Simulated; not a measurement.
# A BP sheet with a substitutional S in every 14 sites: bands and core levels, part 5 of 5

Aim: core-level components, unfolded bands and work function of a BP sheet with a substitutional S in every 14 sites.

DFT, r2SCAN, plane-wave PAW, default files, scalar-relativistic (the session's first sound run).

So far, work function, upper face (eV): step 3 (relaxation) 3.97; step 4 (bands, DOS and potential) 3.94. Also gap on the path (eV): step 2 (the plain sheet) 1.09.

### Step 6. With RPBE

This step: DFT, RPBE, plane-wave PAW, default files, scalar-relativistic.

The run is repeated with RPBE on the same cell, to see how much the levels hang on the functional.

input.yaml reads:

```yaml
crystal:
  lattice:
    - [8.025, 2.7799415461, 0.0]
    - [-6.42, 5.5598830923, 0.0]
    - [0.0, 0.0, 14.6253476377]
  atoms:
    - { symbol: S, position: [0.9526385752, 0.1906812866, 0.4953379137], spin: 0.3 }
    - { symbol: B, position: [0.9058715122, 0.3813763982, 0.483240708], spin: 0.3 }
    - { symbol: B, position: [0.1901190567, 0.2374621937, 0.4832303147], spin: 0.3 }
    - { symbol: B, position: [0.0467159314, 0.8074662208, 0.4820894934] }
    - { symbol: B, position: [0.6193105807, 0.5240170903, 0.4808730034] }
    - { symbol: B, position: [0.4753399801, 0.0966000601, 0.4820930521] }
    - { symbol: P, position: [0.2369361248, 0.0468880843, 0.4819025301] }
    - { symbol: P, position: [0.8097284515, 0.7632466626, 0.4813489683] }
    - { symbol: P, position: [0.3800831891, 0.4752181262, 0.481381898] }
    - { symbol: P, position: [0.6681060429, 0.3335886181, 0.4813875945] }
    - { symbol: P, position: [0.0964333089, 0.6187676799, 0.4819114365] }
    - { symbol: B, position: [0.7619402437, 0.9532225755, 0.4831572997], spin: 0.3 }
    - { symbol: B, position: [0.3358582525, 0.6679795572, 0.4821059902] }
    - { symbol: P, position: [0.5245515946, 0.9063879647, 0.4818664774] }
magnetization:
  spin_polarized: true
kpoints:
  mp_grid: { grid: [6, 6, 1] }
scf:
  occupations: { method: fermi_dirac, width: 0.03 }
  n_extra_bands: 12
hamiltonian:
  xc: rpbe
  pseudopotentials: { kind: paw }
output:
  forces: true
  write_potential: true
  volumetric_format: []
  eigenstates:
    kpoints:
      - [0.33333333, 0.33333333, 0.0]
      - [0.25, 0.3125, 0.0]
      - [0.16666667, 0.29166667, 0.0]
      - [0.08333333, 0.27083333, 0.0]
      - [0.0, 0.25, 0.0]
      - [-0.08333333, 0.22916667, 0.0]
      # [... 30 more points ...]
      - [0.375, 0.125, 0.0]
      - [0.35416667, 0.22916667, 0.0]
    e_range: [-10.0, 5.0]
    unfold: { supercell_matrix: [[3, 1, 0], [-1, 2, 0], [0, 0, 1]] }
efield:
  axis: 3
  dipole_correction: true
```

Started as:

```sh
> dft run input.yaml --threads 8 --pin off --max-ram 12288MiB --backend cpu --events-out ev --progress --plain --runs-dir out
```

Numbers of over 12 decimals in the logs are rounded to 6 here.

The program printed:

```text
[...]
Crystal: 14 atoms, lattice volume = 913.577 Å³
Basis set: ecut = 420 eV, 17899 PW (Γ), exchange–correlation on 120×120×200 points (8 copies of the dense FFT grid, shifted against one another)
Bands: 41, of which v1, the nominal top of the filled ones, is band 29 counted from 1 (28 counted from 0)
Symmetry: 1 space group operations
k-points: 20 of 36 (time reversal used)
[...]
Starting moments: Σ|m| = 1.2 μB on 4 of 14 sites
[...]
SCF iter   1: F=—  HF=-6563.560340 eV  |F-HF|=—  |Δ(HF+E_count)|=         —  Δρ=1.92e-2 (↑1.85e-2 ↓1.92e-2)  dr2=1.56e1  dr2_m=5.26e-2  M=0.145 μB ∫|m|=0.348 μB  β_m=0.30  ethr=3.10e-3  p=-0.000 e·Å  D=-4.81e-8 V/Å  ΔV_dip=0.00 eV  dr2_dipole=6.74e-4  V_vac-E_F(+/−)=5.93/5.93 eV  ⟨swp⟩=10.9  Hψ=10790  notcnv=0  defer=5
[...]
SCF iter   8: F=—  HF=-6558.563681 eV  |F-HF|=—  |Δ(HF+E_count)|=   1.84e-3  Δρ=1.82e-4 (↑1.82e-4 ↓1.82e-4)  dr2=2.52e-5  dr2_m=2.70e-4  M=0.189 μB ∫|m|=0.256 μB  β_m=1.20  ethr=8.45e-8  p=0.010 e·Å  D=1.94e-3 V/Å  ΔV_dip=-0.03 eV  dr2_dipole=4.21e-11  V_vac-E_F(+/−)=3.86/3.89 eV  ⟨swp⟩=3.2  Hψ=3844  notcnv=0  defer=161  κ⁻¹=1.0e0(r=1)
density mixer auto → broyden: no gap read (density of states about μ 0.46 of a free-electron gas's, 84 screened modes)
SCF iter   9: F=—  HF=-6558.564480 eV  |F-HF|=—  |Δ(HF+E_count)|=   7.99e-4  Δρ=7.37e-5 (↑6.91e-5 ↓7.37e-5)  dr2=9.29e-6  dr2_m=4.02e-5  M=0.149 μB ∫|m|=0.203 μB  β_m=1.20  ethr=4.43e-8  p=0.010 e·Å  D=1.94e-3 V/Å  ΔV_dip=-0.03 eV  dr2_dipole=1.05e-9  V_vac-E_F(+/−)=3.86/3.88 eV  ⟨swp⟩=3.2  Hψ=3741  notcnv=0  defer=161  κ⁻¹=3.4e-2(r=2)
[...]
SCF iter  17: F=-6558.565023 eV  HF=-6558.565023 eV  |F-HF|=2.18e-10  |Δ(HF+E_count)|=   1.49e-9  Δρ=1.02e-7 (↑9.38e-8 ↓1.02e-7)  dr2=2.95e-10  dr2_m=8.76e-12  M=0.000 μB ∫|m|=0.000 μB  ethr=1.48e-12  p=0.010 e·Å  D=1.95e-3 V/Å  ΔV_dip=-0.03 eV  dr2_dipole=2.57e-15  V_vac-E_F(+/−)=3.86/3.88 eV  ⟨swp⟩=8.1  Hψ=8986  notcnv=0
SCF 1 converged in 17 iterations: F = -6558.565023 eV  dr2 = 2.95e-10
[...]
WARN: the starting moments were not kept: the SCF closed with an absolute magnetisation of 1.3e-4 μB, where they sum to 1.2 μB in size (4 sites). That is at most 0.1 of that sum. Measured as dr2_m measures the in/out step, that magnetisation stands 7.7e-10 eV from none, at or under the dr2_threshold of 1.0e-7 eV: it is no larger than a step whose dr2_m would equal this threshold. The system may hold no moment; this S [...]
WARN: The input density's exchange-correlation potential varies sharply where the density is thin. Do not read a vacuum level from v_tot or v_xc, or from such a field of the output density. On a cell that repeats whose density bears no net charge and no dipole along the vacuum's axis use v_es (v_loc + v_h of the components); under efield.dipole_correction with no amplitude use v_es + v_field, which holds any external [...]
[...]
SCF converged after 17 iterations
Magnetization: 0.0001 μB (28.5000 up, 28.5000 down)
Absolute magnetization: 0.0001 μB (∫|ρ↑−ρ↓|, with the PAW one-centre terms)
[...]
Per-site moments (μB) at R_I (Å): [(1.7261736368190668e-6, 0.766768), (6.151010202366326e-6, 0.763013), (6.16025141579058e-6, 0.763027), (8.149687520053424e-6, 0.763211), (2.907381080148573e-7, 0.767031), (8.143996913379831e-6, 0.763176), (-1.6798485828443572e-6, 0.763027), (-8.488679865886948e-7, 0.763229), (-8.510254920781616e-7, 0.763200), (-8.491896594617941e-7, 0.763238), (-1.6791841416625554e-6, 0.763013), (6.153905570982107e-6, 0.762995), (8.150365318115516e-6, 0.763189), (-1.678563471660184e-6, 0.762995)]
Free energy (F): -6558.565023 eV
[...]
Internal energy: -6558.551810 eV  (E = F + TS)
E sigma→0 (E₀):  -6558.558417 eV
Entropy (-TS):   -0.013213 eV (-0.944 meV/atom)
Fermi energy:    -1.319687 eV
Dipole field:    D = 0.001951 V/Å  (p = 0.009852 e·Å, saw-weighted, corrected)
Work function:   Φ+ = 3.8550 eV   Φ− = 3.8836 eV
[...]
--- Forces (eV/Å), atoms counted from 1 ---
  atom   1  S      0.00094795    -0.00061164    -0.00273288
  atom   2  B      0.05531759    -0.07265515     0.01298531
  atom   3  B     -0.09162661    -0.01378944     0.01349821
  atom   4  B     -0.00338847    -0.01449885    -0.00217506
  atom   5  B     -0.00038787    -0.00008512    -0.00932889
  atom   6  B     -0.01007969     0.01095175    -0.00232404
  atom   7  P      0.06000089    -0.01588350    -0.00394195
  atom   8  P      0.00402802     0.01664049    -0.00401142
  atom   9  P     -0.01556798    -0.00479138    -0.00357055
  atom  10  P      0.01292978    -0.01094277    -0.00365936
  atom  11  P     -0.01745739     0.06109461    -0.00363675
  atom  12  B      0.03610382     0.08570394     0.01580183
  atom  13  B      0.01398164     0.00383893    -0.00299799
  atom  14  P     -0.04480168    -0.04497185    -0.00390689
  max |Σ_I F_I| component: 4.35e-7 eV/Å
--- Band table (eV; the first three rows and the last of 40) ---
  k-point 0 ↑: bands = [... 25 lower, -4.3542, -4.3542, -4.3538, -0.5206, 0.3099, 0.3101, 0.5043, 0.5175, ... 8 higher]
  k-point 1 ↑: bands = [... 25 lower, -4.3092, -4.0406, -3.7774, -0.8651, -0.3080, -0.1014, 0.5157, 0.5949, ... 8 higher]
  k-point 2 ↑: bands = [... 25 lower, -4.0741, -3.6418, -3.2670, -1.3043, -0.8821, -0.6556, 0.1221, 0.4593, ... 8 higher]
  k-point 19 ↓: bands = [... 25 lower, -3.9447, -3.3982, -3.1201, -1.3354, -1.1050, -1.0708, -0.0262, 0.6553, ... 8 higher]
```

Run time: 1.8 min. Hardware: 8 threads of Arm Neoverse V2, shared host; peak memory 3.3 GiB.

This step gave:

```
free energy               : -6558.5650 eV
energy at zero smearing   : -6558.5584 eV
smearing term TS          : 0.01321 eV
Fermi energy              : -1.320 eV
work function, upper face : 3.855 eV
work function, lower face : 3.884 eV
```

A(k,E), total, spin up over k along the path and E. Zero: Fermi level.

Values in eV⁻¹, 12 rows by 16 columns, each cell a mean:
```
0.03 0.06 0.51 0.24 0.14 0.49 0.94 0.87 0.67 0.75 1.12 0.31 0.23 0.51 0.06 0.03
0.05 0.37 0.33 0.05 0.04 0.06 0.06 0.05 0.06 0.11 0.38 1.26 0.75 0.23 0.06 0.05
0.82 0.54 0.06 0.02 0.02 0.02 0.02 0.02 0.02 0.02 0.04 0.22 0.89 0.86 0.86 0.80
0.43 0.05 0.01 0.01 0.01 0.01 0.02 0.02 0.01 0.01 0.01 0.02 0.04 0.05 0.09 0.46
0.48 0.61 0.07 0.02 0.02 0.03 0.05 0.04 0.03 0.02 0.03 0.17 0.45 0.71 0.72 0.46
0.06 0.24 0.64 0.18 0.10 0.76 1.64 1.41 0.35 0.12 0.35 0.67 0.40 0.17 0.11 0.07
0.02 0.04 0.19 0.63 1.05 1.13 0.33 0.57 1.22 1.23 0.83 0.22 0.15 0.07 0.04 0.02
0.04 0.06 0.17 0.83 1.16 0.39 0.14 0.19 0.81 0.57 0.58 0.73 0.68 0.41 0.06 0.04
0.13 0.18 0.70 0.60 0.46 0.47 0.62 0.58 0.39 0.54 0.16 0.10 0.15 0.44 0.34 0.12
0.37 0.69 0.35 0.52 0.06 0.04 0.02 0.03 0.04 0.30 0.37 0.09 0.05 0.10 0.53 0.39
0.49 0.31 0.59 0.06 0.02 0.01 0.02 0.02 0.01 0.02 0.44 0.16 0.06 0.04 0.11 0.46
0.65 0.61 0.15 0.04 0.01 0.02 0.03 0.02 0.01 0.03 0.09 0.61 0.27 0.28 0.53 0.63
```
Columns: k along the path (Å⁻¹) from 0 to 3.09; rows upwards: E (eV) from -9.7 to 2.59.

Peaks of A(k,E) at the labelled points: for each region the eleven nearest the zero at most, each over 6 % of that point's highest, less those above the energy where the solved bands run out; weight and spread sum the levels within three half widths or 0.3 eV, so near peaks share levels. Peaks of the spectral function:

```csv
point,weight on,E (eV),A (1/eV),weight near the peak,rms spread of levels (eV)
K,total,-9.04,3.779,0.946,0.01
K,total,-7.78,6.876,1.721,0
K,total,-6.12,0.654,0.187,0.108
K,total,-1.44,6.789,1.703,0
K,total,-0.34,7.772,1.967,0
Γ,total,-5.84,5.762,1.448,0.017
Γ,total,-4.34,2.042,0.494,0
Γ,total,-3.22,6.837,3.84,0.083
Γ,total,-3.06,10.99,3.84,0.083
Γ,total,2.54,8.042,4.118,0.165
M,total,-9.18,0.49,0.11,0
M,total,-8.14,0.451,0.109,0
M,total,-5.92,1.12,0.347,0.115
M,total,-5.66,0.556,0.347,0.115
M,total,-5.04,3.76,1.508,0.105
M,total,-4.24,0.776,0.219,0.103
M,total,-2.62,4.207,1.039,0
M,total,-2.08,3.298,0.804,0.012
M,total,0.22,7.022,1.953,0.072
M,total,1.3,6.59,1.651,0
M,total,1.98,1.154,0.316,0.066
```

From the Fermi level. Planar mean, electrostatic potential against z:

z (Å), planar mean, electrostatic potential (eV) and a bar from the least value:
```
      0.0        3.9 ##############################
      0.5        3.9 ##############################
      1.0        3.9 ##############################
      1.5        3.9 ##############################
      2.0        3.9 ##############################
      2.5        3.9 ##############################
      3.0        3.9 ##############################
      3.5        3.9 ##############################
      4.0        3.9 ##############################
      4.5        3.8 ##############################
      5.0        3.7 ##############################
      5.5        3.2 #############################
      6.0        0.9 ##########################
      6.5       -8.8 ###############
      7.0      -20.9 
      7.5      -12.7 ##########
      8.0       -0.6 #########################
      8.5        2.9 #############################
      9.0        3.6 ##############################
      9.5        3.8 ##############################
     10.0        3.8 ##############################
     10.5        3.9 ##############################
     11.0        3.9 ##############################
     11.5        3.9 ##############################
     12.0        3.9 ##############################
     12.5        3.9 ##############################
     13.0        3.9 ##############################
     13.5        3.9 ##############################
     14.0        3.9 ##############################
```

Levels are drawn here with a half width of 0.08 eV, so heights of A(k,E) don't compare between steps with other widths.

Side by side:

```csv
quantity,this run,base run,difference
"work function, upper face (eV)",3.855,3.936,-0.0810
"work function, lower face (eV)",3.8836,3.9623,-0.0787
```

The two runs differ clearly in the work function, upper face: 3.85 eV against 3.94 eV.

The starting moments have collapsed: the run ends non-magnetic.

### Step 7. Summary of results

```
work function                                                  : 3.94 eV
B core shifts among the listed atoms, from the last listed one : +0.00 to +0.34 eV
```

In words: The Fermi level of a BP sheet with a substitutional S in every 14 sites lies 3.94 eV below the vacuum. Core shifts: B +0.00 to +0.34 eV. Among the sites run, the most bound B 1s level is that of B2 (centre), bonded to 2 P and 1 S; the least bound, 0.34 eV shallower, that of B5 (far), bonded to 3 P. At 21.2 eV the valence spectrum has its highest listed peaks within 10.8 eV at 3.0 eV (B 2p), 3.8 eV (B 2p), 5.0 eV (B 2p), 5.9 eV (B 2p) and 10.3 eV (mixed, S 3p leading). At 1486.7 eV the valence spectrum has its highest listed peaks within 13 eV at 3.7 eV (P 3p), 5.0 eV (P 3p), 6.0 eV (mixed, P 3p leading), 7.5 eV (mixed, P 3p leading) and 10.2 eV (mixed, S 3p leading), and the deeper S 3s line at 17.7 eV is higher still. The shell named is the one with most of the intensity, cross sections included, not always the one with most states there. In the main run, from 1486.7 eV towards hard X-rays the P 3s share grows by 21 points, as its cross section falls more slowly with photon energy than those of the shells it gains on. With RPBE, the work function moves from 3.94 to 3.85 eV. The state is magnetic, reached from one typed start; no other magnetic start was tried. r²SCAN tends to overstate moments in itinerant metals.

[Logs are printed without paths, hosts, clocks, repeated set-up lines and the standing remarks that a program may print on its own settings, such as how far it seeks lower states.]

[Hosts, paths, dates, database ids (printed as entryN), source tags and the programs' standing remarks are cut or masked in the printed files.]

[Maps of the electrostatic potential energy from the program leave out the sawtooth potential of an applied field or a dipole correction, so their vacuum need not be flat; work functions include it.]
